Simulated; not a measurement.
# Electron–phonon scattering in LiTi2 in the C11b ordering, part 2 of 4

Each step names its level of theory.

So far. Step 3 (Relaxation): The largest force is now 6.2e-5 eV/Å and the largest stress component 0.016 GPa. Step 4 (Relaxing tightly for phonons): The largest force is now 7.0e-5 eV/Å and the largest stress component 0.0019 GPa, small enough for phonons. The relaxed cell has a = 2.796, c = 14.129 Å (conventional setting).

The structure was built from a prototype and need not be the compound's stable phase.

**5. Phonons: q 2×2×2, k 6×6×6**

Level of this step: DFT PBE, scalar-relativistic, plane waves, PAW.

Couplings are defined for a stable lattice alone, so phonons come first.

input.yaml

```yaml
crystal:
  lattice:
    - [2.7963309808, 0.0, 1.3898e-06]
    - [0.0, 2.7963309808, 1.3898e-06]
    - [1.3981619794, 1.3981619794, 7.0642817029]
  atoms:
    - { symbol: Li, position: [0.0, 0.0, 0.0] }
    - { symbol: Ti, position: [0.6824190266, 0.6824190266, 0.6351619469] }
    - { symbol: Ti, position: [0.3175809734, 0.3175809734, 0.3648380531] }
kpoints:
  mp_grid: { grid: [6, 6, 6] }
hamiltonian:
  xc: pbe
scf:
  occupations: { method: methfessel_paxton, width: 0.2 }
output:
  eigenvalues: true
phonons:
  method: dfpt
  qmesh: [2, 2, 2]
  temperatures: { t_max: 1000, t_step: 50 }
  qpath:
    path:
      - [[0.0, 0.0, 0.0], [0.5, 0.5, 0.5], [0.5, 0.5, 0.75], [0.5, 0.0, 0.5], [0.0, 0.0, 0.0], [0.0, 0.0, 0.5], [0.48041375, 0.0, 0.74020687]]
      - [[0.51958625, 0.0, 0.25979313], [0.0, 0.0, 0.0]]
      - [[0.5, 0.5, 0.5], [0.51958625, 0.48041375, 0.5]]
      - [[0.48041375, 0.48041375, 0.98041375], [0.0, 0.0, 0.5]]
    npoints: 10
```

Run with:

```sh
> dft run input.yaml --threads 4 --pin off --max-ram 8192MiB --backend cpu --events-out ev --progress --plain --runs-dir out
```

Numbers of over 12 decimals in the logs are rounded to 6 here.

Output:

```text
Warning: crystal.symmetry: narrowed to the stabiliser of the run's FFT grids — unitary ops 16 → 4. A phonons.method: dfpt run fills in the rows of the dynamical matrix that it does not solve by its symmetry operations, which is exact only for operations that map its FFT grids onto themselves: filled in by any other, the frequencies could depend on the order in which like atoms are typed, or, by more than the grids' own error, on where the crystal sits among the grids' points. Excluded: 12 operations. The run can therefore solve more perturbations, solve them on more k-points, or both, and cost more. [rest of the remark cut]
[...]
Crystal: 3 atoms, lattice volume = 55.239 Å³
Basis set: ecut = 420 eV, 1107 PW (Γ), exchange–correlation on 40×40×100 points (8 copies of the dense FFT grid, shifted against one another)
Bands: 18, of which v1, the nominal top of the filled ones, is band 14 counted from 1 (13 counted from 0)
Symmetry: 16 space group operations
k-points: 68 of 216 (irreducible under 4 space group operations)
[...]
SCF iter   1: F=—  HF=-5203.660944 eV  |F-HF|=—  |Δ(HF+E_count)|=         —  Δρ=5.42e-3  dr2=2.92e-2  ethr=1.77e-3  ⟨swp⟩=3.4  Hψ=4182  notcnv=0
[...]
SCF iter  10: F=-5203.656959 eV  HF=-5203.656959 eV  |F-HF|=1.82e-12  |Δ(HF+E_count)|=  3.64e-12  S|Δr|=    0.00e0  Δρ=8.13e-8  dr2=3.70e-12  ethr=1.00e-12  ⟨swp⟩=5.0  Hψ=4520  notcnv=0
SCF 1 converged in 10 iterations: F = -5203.656959 eV  dr2 = 3.70e-12
[...]
phonons: the bands overlap, so this run is a metal and interpolates without the dipole-dipole term. If the crystal is really an insulator or semiconductor, its LO-TO splitting is missing
NSCF: frozen V_eff on 30 k-points
[...]
DFPT response loops at q = (0, 0, 0) (fractional): preconditioner auto → Kerker (q_TF=auto, 2.421 Å⁻¹) (partly filled bands, converged f_vac=0.000); β = 1.00, the filter's whole step (`scf.mixing.beta` (0.50) is not read by the response loops under this deck's `scf.mixing.preconditioner`; to damp them name `kerker` or `kerker_dos`, under which they read `scf.mixing.beta`, and type it under 1.00, their step now; both keys bind the ground state too); Broyden in place of MSR1
[...]
SCF converged after 10 iterations
Stability not checked: this state was not tested for a lower state beside it, because cold or Methfessel-Paxton smearing, or corrected tetrahedra, fill the levels in a way that the test cannot read (fill_not_monotonic; see scf.lower_state_search)
Free energy (F): -5203.656959 eV
[...]
Internal energy: -5203.659091 eV  (E = F + TS)
E sigma→0 (E₀):  -5203.657492 eV
Entropy (-TS):   0.002132 eV (0.711 meV/atom)
Fermi energy:    8.587765 eV
[...]
--- Band table (eV; the first three rows and the last of 68) ---
  k-point 0: bands = [... 10 lower, 5.4498, 6.8882, 7.0635, 8.0133, 8.7032, 10.1344, 10.1344, 10.9496]
  k-point 1: bands = [... 10 lower, 5.2988, 6.8237, 7.0630, 8.2741, 8.7043, 10.1319, 10.1319, 10.9639]
  k-point 2: bands = [... 10 lower, 5.0003, 6.7570, 7.0619, 8.7064, 8.7269, 10.1268, 10.1268, 11.0060]
  k-point 67: bands = [... 10 lower, 6.4887, 7.4155, 7.4821, 9.8054, 10.2932, 11.0199, 11.3144, 11.9073]
--- Phonons (Γ-DFPT): 4 representative perturbations + reference (Σ response iterations 13) ---
  ASR residual: 2.327e-5 → 0.000e0 eV/Å²; symmetrization residual: 8.320e-7 eV/Å²
  The last average, over the group as it would stand without the narrowing to the FFT grids, took up to 6.588e-7 eV/Å² of the zone centre's force constants
  ASR residual per site (eV/Å²): 2.33e-5 6.08e-6 6.08e-6
  Γ frequencies (cm⁻¹): 0.00 0.00 0.00 153.63 153.63 197.87 197.87 281.97 304.78
--- Phonons (arbitrary-q DFPT): 6 irreducible q on the 2×2×2 mesh ---
  q = [0.0000, 0.0000, 0.0000] (star 1, of the zone-centre solve; hermiticity 2.20e-7, symmetrization 2.32e-13, taken by the last average 8.73e-8): -0.00 0.00 0.00 153.63 153.63 197.87 197.87 281.97 304.78
  q = [0.0000, 0.0000, -0.5000] (star 1, 4 solved perturbations in 360 linear systems a pass and spin channel, the states on 112 of 216 k-point pairs; hermiticity 2.85e-7, symmetrization 1.25e-12, taken by the last average 9.26e-8): 35.11 35.11 67.81 138.58 138.58 206.24 206.24 251.02 321.58
  q = [0.0000, -0.5000, 0.0000] (star 2, 6 solved perturbations on 112 of 216 k-point pairs; hermiticity 3.46e-5, symmetrization 6.03e-5, taken by the last average 1.75e-7): 82.56 122.76 124.79 178.84 181.64 281.06 293.66 295.97 352.58
[...]
sum rule: each row above includes the acoustic sum rule's correction from the zone centre's row sums; it moved no ω² by more than (0.97 cm⁻¹)²
  mesh force constants: q→R imaginary residual 2.68e-18; ASR residual 2.327e-5 → 0.000e0 eV/Å²; symmetrization residual 1.066e-14 eV/Å²
  interpolated dispersion: 94 rows × 9 modes
  density of states and harmonic sums: on the 22×22×10 q-mesh, interpolated from the force constants of a 2×2×2 supercell (no non-analytic term)
  largest difference from the sums on the solved wave vectors: F 9.16e-3 eV, S 4.14e-5 and C_V 3.23e-5 eV/K
  zero-point energy: 0.126149 eV/cell   skipped modes (ω ≤ 0): 3   left out of the sums: 6.89e-5 of the cell's modes: C_V's classical limit lies that fraction below 3 k_B per atom; for a crystal, a wire or a layer, F and S can be off by more, and a phonons.interpolated_qmesh denser along its periods is the remedy for the sampling
```

Run time: 58 s. Hardware: 4 threads of Arm Neoverse V2, shared host; peak memory 0.63 GiB; 3.7 min of CPU time.

The column dr2 measures how far the density is from self-consistency, as an energy; F and HF (Harris–Foulkes) agree once it is small.

Numbers from this step:

```yaml
zero_point_energy: 0.1261 eV/cell
share_of_imaginary_modes_in_the_plain_interpolation_between_solved_wavevectors: 0
highest_frequency_solved_or_plainly_interpolated: 357 cm⁻¹
debye_temperature_second_moment: 442 K
```

Solved on the 2×2×2 mesh alone; all other wavevectors are interpolated. The phonon branches at the labelled points (cm⁻¹):

| point | branch 1 | branch 2 | branch 3 | branch 4 | branch 5 | branch 6 | branch 7 | branch 8 | branch 9 |
| --- | --- | --- | --- | --- | --- | --- | --- | --- | --- |
| Γ | 0 | 0 | 0 | 154 | 154 | 198 | 198 | 282 | 305 |
| halfway | 145 | 188 | 188 | 246 | 249 | 252 | 264 | 284 | 285 |
| X | 228 | 241 | 258 | 281 | 281 | 306 | 311 | 356 | 357 |
| halfway | 228 | 241 | 258 | 281 | 281 | 307 | 310 | 356 | 357 |
| P | 228 | 241 | 258 | 281 | 281 | 309 | 309 | 357 | 357 |
| halfway | 202 | 209 | 226 | 226 | 259 | 270 | 296 | 299 | 355 |
| N | 83 | 123 | 125 | 179 | 182 | 281 | 294 | 296 | 353 |
| halfway | 55 | 103 | 125 | 165 | 178 | 251 | 260 | 284 | 299 |
| Γ | 0 | 0 | 0 | 154 | 154 | 198 | 198 | 282 | 305 |
| halfway | 24 | 24 | 46 | 146 | 146 | 202 | 202 | 265 | 316 |
| M | 35 | 35 | 68 | 139 | 139 | 206 | 206 | 251 | 322 |
| halfway | 65 | 99 | 115 | 158 | 183 | 250 | 258 | 269 | 308 |
| S | 83 | 120 | 128 | 173 | 187 | 282 | 294 | 294 | 352 |
| jump to S0 | 83 | 120 | 128 | 173 | 187 | 282 | 294 | 294 | 352 |
| halfway | 55 | 108 | 125 | 170 | 175 | 256 | 260 | 290 | 296 |
| Γ | 0 | 0 | 0 | 154 | 154 | 198 | 198 | 282 | 305 |
| jump to X | 228 | 241 | 258 | 281 | 281 | 306 | 311 | 356 | 357 |
| halfway | 228 | 241 | 258 | 280 | 281 | 306 | 311 | 356 | 357 |
| R | 227 | 241 | 258 | 280 | 280 | 306 | 311 | 356 | 356 |
| jump to G | 227 | 241 | 258 | 280 | 280 | 306 | 311 | 356 | 356 |
| halfway | 130 | 178 | 182 | 244 | 246 | 261 | 262 | 262 | 295 |
| M | 35 | 35 | 68 | 139 | 139 | 206 | 206 | 251 | 322 |

The phonon branches as a text plot (rows in cm⁻¹; labels by their first letter):

```
    350 |         ************               ***      **
    335 |        *    *       *                 *       *
    320 |       *      *             *****  *            *    ***
    305 |***   *  ********     ******     **     * *****    **
    290 |   ******      *********          ********     * **
    275 |***** ********  ******* *****      * **** *******
    260 |     ***********      **     *   **     **   *** ****
    245 |     * *  ***  *       **     ****        *  ** * ** ***
    231 |    *   *******         *       **           * *   **
    216 |   *  ***    ****        *     *           *  * ** * **
    201 |****   *        **       ********          **  * *  *  *
    186 |     *          ******* **       * ****** **    * * *
    171 |  *   *          *  * **       *  *  ** **        *  *
    156 |**  *             *  *    **       **  *    *    * *
    141 |     *            * **  **  **** *  *  *  **       *  **
    126 |   *               *  **        ** * ** **        *
    112 |   **               * *         * * * ****          *
     97 |                     * *           *               *
     82 |  **               ***  **     * *******  **        **
     67 |                      *      ****       *            ***
     52 |  *                    *        **       *            *
     37 | *                      *** ****          ***          *
     22 | *                       ** *              **
      7 |*                         **                *
         Γ         X P      N       Γ  M     S|S     R|G        M
```

Lowest modes at the softest wavevector of the mesh. Modes at q = (0.000, 0.000, 0.500), with each element's share of the kinetic energy:

| mode | frequency (cm⁻¹) | Li % | Ti % |
| --- | --- | --- | --- |
| 1 | 35.1 | 0 | 100 |
| 2 | 35.1 | 0 | 100 |
| 3 | 67.8 | 0 | 100 |
| 4 | 138.6 | 89 | 11 |
| 5 | 138.6 | 89 | 11 |
| 6 | 206.2 | 11 | 89 |

Displacements in mode 2 (35.1 cm⁻¹), the largest set to 1, in the home cell (x, y, z of the real part, then of the imaginary part):
```
Li1  0.00  0.00  0.00  0.00  0.00  0.00
Ti2 -0.12 -1.00  0.00  0.25 -0.03  0.00
Ti3 -0.12 -1.00  0.00  0.25 -0.03  0.00
```

Displacements in mode 6 (206.2 cm⁻¹), the largest set to 1, in the home cell:
```
Li1 -1.00  0.03  0.00
Ti2 -0.76  0.02  0.00
Ti3  0.76 -0.02  0.00
```

Among the solved wavevectors the lowest mode, translations apart, is 35.1 cm⁻¹, so these are real on this k mesh.

**6. Electron–phonon run: q 2×2×2, k 6×6×6, scattering 12×12×12**

A first run on coarse meshes.

input.yaml: that of step 5 with these lines changed.

```diff
@@ -28 +28,5 @@
     npoints: 10
+  electrical_resistivity:
+    mesh: [12, 12, 12]
+    temperatures: [20.0, 50.0, 77.0, 100.0, 150.0, 200.0, 300.0, 400.0, 600.0, 800.0]
+  electron_occupations: "off"
```

Output:

```text
[...]
Crystal: 3 atoms, lattice volume = 55.239 Å³
Basis set: ecut = 420 eV, 1107 PW (Γ), exchange–correlation on 40×40×100 points (8 copies of the dense FFT grid, shifted against one another)
Bands: 18, of which v1, the nominal top of the filled ones, is band 14 counted from 1 (13 counted from 0)
Symmetry: 16 space group operations
k-points: 68 of 216 (irreducible under 4 space group operations)
[...]
SCF iter   1: F=—  HF=-5203.660944 eV  |F-HF|=—  |Δ(HF+E_count)|=         —  Δρ=5.42e-3  dr2=2.92e-2  ethr=1.77e-3  ⟨swp⟩=3.4  Hψ=4182  notcnv=0
[...]
SCF iter  10: F=-5203.656959 eV  HF=-5203.656959 eV  |F-HF|=1.82e-12  |Δ(HF+E_count)|=  3.64e-12  S|Δr|=    0.00e0  Δρ=8.13e-8  dr2=3.70e-12  ethr=1.00e-12  ⟨swp⟩=5.0  Hψ=4520  notcnv=0
SCF 1 converged in 10 iterations: F = -5203.656959 eV  dr2 = 3.70e-12
[...]
k-points: 30 of 216
SCF iter   1: F=—  HF=-5203.660889 eV  |F-HF|=—  |Δ(HF+E_count)|=         —  Δρ=5.42e-3  dr2=2.92e-2  ethr=1.77e-3  ⟨swp⟩=3.4  Hψ=1850  notcnv=0
[...]
SCF iter  10: F=-5203.656959 eV  HF=-5203.656959 eV  |F-HF|=9.09e-13  |Δ(HF+E_count)|=  8.19e-12  S|Δr|=    0.00e0  Δρ=8.15e-8  dr2=3.74e-12  ethr=1.00e-12  ⟨swp⟩=2.0  Hψ=1067  notcnv=0
SCF 2 converged in 10 iterations: F = -5203.656959 eV  dr2 = 3.74e-12
[...]
SCF converged after 10 iterations
[...]
Free energy (F): -5203.656959 eV
[...]
Internal energy: -5203.659091 eV  (E = F + TS)
E sigma→0 (E₀):  -5203.657492 eV
Entropy (-TS):   0.002132 eV (0.711 meV/atom)
Fermi energy:    8.587765 eV
[...]
--- Band table (eV; the first three rows and the last of 68) ---
  k-point 0: bands = [... 10 lower, 5.4498, 6.8882, 7.0635, 8.0133, 8.7032, 10.1344, 10.1344, 10.9496]
  k-point 1: bands = [... 10 lower, 5.2988, 6.8237, 7.0630, 8.2741, 8.7043, 10.1319, 10.1319, 10.9639]
  k-point 2: bands = [... 10 lower, 5.0003, 6.7570, 7.0619, 8.7064, 8.7269, 10.1268, 10.1268, 11.0060]
  k-point 67: bands = [... 10 lower, 6.4887, 7.4155, 7.4821, 9.8054, 10.2932, 11.0199, 11.3144, 11.9073]
[...]
ASR residual: 2.340e-5 → 0.000e0 eV/Å²; symmetrization residual: 1.083e-7 eV/Å²
[...]
ASR residual per site (eV/Å²): 2.34e-5 8.71e-6 8.71e-6
  Γ frequencies (cm⁻¹): 0.00 0.00 0.00 153.63 153.63 197.87 197.87 281.97 304.78
--- Phonons (arbitrary-q DFPT): 6 irreducible q on the 2×2×2 mesh ---
[...]
interpolated dispersion: 94 rows × 9 modes
[...]
--- Electrical resistivity: potentials and phonons of a 2×2×2 supercell ---
  scattering by harmonic phonons alone, with no dipole-dipole term; scattering by other electrons, impurities, surfaces and spin disorder is left out, and so is spin–orbit coupling
  the resistivity is that of a variational response, whose dependence on the energy is improved iteratively
  at the Fermi level of each mesh (of a tensor a third of its trace):
           mesh   spin    states/(eV spin)  plasma energy (eV)         λ      λ_tr    ħω_log (meV)
       12×12×12                     0.9860              3.4385    0.2573    0.2574          19.584
          6×6×6                     1.1491              3.6245    0.3063    0.3028          20.151
          3×3×3                     1.2506              4.1759    0.2339    0.2714          22.871
  resistivity on the deck's mesh, µΩ·cm:
     T (K)       trace/3  mesh converged            xx            yy            zz    lowest order   relaxation time
     20.00     2.7063e-2              no     2.2203e-2     2.2203e-2     3.6782e-2       5.3715e-2         6.1969e-2
     50.00     6.7377e-1              no     6.5627e-1     6.5627e-1     7.0878e-1        1.0062e0         8.4210e-1
     77.00      2.2750e0              no      2.2969e0      2.2969e0      2.2313e0        2.9093e0          2.5270e0
    100.00      4.2381e0              no      4.3465e0      4.3466e0      4.0212e0        5.0018e0          4.5190e0
    150.00      9.2488e0              no      9.6241e0      9.6241e0      8.4980e0        1.0045e1          9.5394e0
    200.00      1.4382e1              no      1.5030e1      1.5030e1      1.3086e1        1.5189e1          1.4684e1
    300.00      2.4387e1              no      2.5506e1      2.5506e1      2.2147e1        2.5445e1          2.4753e1
    400.00      3.4328e1              no      3.5841e1      3.5841e1      3.1303e1        3.5908e1          3.4779e1
    600.00      5.4901e1              no      5.7027e1      5.7027e1      5.0649e1        5.8156e1          5.5513e1
    800.00      7.6734e1              no      7.9211e1      7.9211e1      7.1780e1        8.2201e1          7.7440e1
  mean free path at 20 K (of a tensor a third of its trace): 8438 nm by what each carries, 6366 by the Fermi surface alone
  Hall coefficient in a weak field at 20 K (a third of the trace): -2.948e-10 m³/C (how far it moves between the two finest meshes is not known); by each state's relaxation time: -3.021e-10 m³/C; by a constant relaxation time: -1.583e-10 m³/C
[...]
the resistivity times a path that all electrons share, by the Fermi surface of the deck's mesh alone (a third of the trace): 1.591e-15 Ω·m²
  not converged in the mesh (λ; λ_tr; the resistivity at 20 K by 8.47 %; the resistivity at 50 K by 6.40 %; the resistivity at 77 K by 5.65 %; the resistivity at 100 K by 5.77 %; the resistivity at 150 K by 5.63 %; the resistivity at 200 K by 5.62 %; the resistivity at 300 K by 5.66 %; the resistivity at 400 K by 5.56 %; the resistivity at 600 K by 4.65 %; the resistivity at 800 K by 3.23 %): between neighbouring mes [...]
  vibrations of 8 cells: unjudged by the run; compare a larger repeat
  the changes of the potential over all sites missed a rigid shift's by 0.00 % (the site terms' by 0.02 %)
  between the force constants' wavevectors the phonons are obtained by Fourier interpolation alone: phonons.electron_occupations is off
```

Wall time 1.8 min (4 threads); peak memory 0.92 GiB; 6.6 min of CPU time.

Numbers from this step:

```yaml
resistivity_at_300_k: 24.39 μΩ cm, mean of the axes
coupling_constant_lambda: 0.2573
density_of_states_at_the_fermi_level: 0.986 states/eV a spin and cell
log_mean_phonon_energy_omega_log: 19.58 meV
transport_coupling_constant_lambda_tr: 0.2466, 0.2466, 0.279 (xx, yy, zz)
drude_plasma_energy: 3.272, 3.272, 3.75 eV (xx, yy, zz)
resistivity_times_mean_free_path: 17.15, 17.15, 13.42 × 10⁻¹⁶ Ω m² (xx, yy, zz)
second_moment_phonon_energy_omega: 24.6 meV, from the broadened α²F curve
```

The Eliashberg function α²F has structure finer than the step of the table below, so its rows give means over 2 meV, whole bins alone (the curve runs from 0.173 to 44.1 meV). Peaks (meV: height): α²F 23.7: 0.184, 34.4: 0.162, 36.5: 0.234, 43.4: 0.0841; α²F tr 23.7: 0.154, 33.7: 0.186, 36.5: 0.229, 43.4: 0.104.

Table of Eliashberg function α²F by phonon energy; means over each step:

| phonon energy (meV) | α²F | α²F tr |
| --- | --- | --- |
| 2 | 5.7e-4 | 1.1e-4 |
| 4 | 0.00362 | 0.00152 |
| 6 | 0.0116 | 0.00743 |
| 8 | 0.0263 | 0.0225 |
| 10 | 0.0373 | 0.0373 |
| 12 | 0.0431 | 0.0421 |
| 14 | 0.0515 | 0.0478 |
| 16 | 0.0639 | 0.0580 |
| 18 | 0.0703 | 0.0686 |
| 20 | 0.0724 | 0.0711 |
| 22 | 0.0888 | 0.0869 |
| 24 | 0.142 | 0.132 |
| 26 | 0.114 | 0.120 |
| 28 | 0.0843 | 0.0956 |
| 30 | 0.0691 | 0.0809 |
| 32 | 0.112 | 0.124 |
| 34 | 0.141 | 0.163 |
| 36 | 0.143 | 0.154 |
| 38 | 0.0672 | 0.0783 |
| 40 | 0.0303 | 0.0383 |
| 42 | 0.0376 | 0.0473 |

Resistivity, by row:

| T (K) | ρ_xx (μΩ cm) | ρ_yy | ρ_zz | ρ by Ziman's lowest order, mean | ρ by relaxation times, mean | within 2 % of the coarser mesh |
| --- | --- | --- | --- | --- | --- | --- |
| 20 | 0.0222 | 0.0222 | 0.03678 | 0.05371 | 0.06197 | no |
| 50 | 0.6563 | 0.6563 | 0.7088 | 1.006 | 0.8421 | no |
| 77 | 2.297 | 2.297 | 2.231 | 2.909 | 2.527 | no |
| 100 | 4.347 | 4.347 | 4.021 | 5.002 | 4.519 | no |
| 150 | 9.624 | 9.624 | 8.498 | 10.05 | 9.539 | no |
| 200 | 15.03 | 15.03 | 13.09 | 15.19 | 14.68 | no |
| 300 | 25.51 | 25.51 | 22.15 | 25.45 | 24.75 | no |
| 400 | 35.84 | 35.84 | 31.3 | 35.91 | 34.78 | no |
| 600 | 57.03 | 57.03 | 50.65 | 58.16 | 55.51 | no |
| 800 | 79.21 | 79.21 | 71.78 | 82.2 | 77.44 | no |

By its own test the run is not converged in the mesh. λ = 0.257 and 24.4 μΩ cm at 300 K. The run's own test puts 6 % between its two finest meshes on the component of the resistivity at 300 K that moves most, so it is not converged. By the run's own test λ moves by 19 % between its two finest scattering meshes.

(Part 2 of 4 ends here.)

[Logs are printed without paths, hosts, clocks, repeated set-up lines and the standing remarks that a program may print on its own settings, such as how far it seeks lower states.]

[Hosts, paths, dates, database ids (printed as entryN), source tags and the programs' standing remarks are cut or masked in the printed files.]
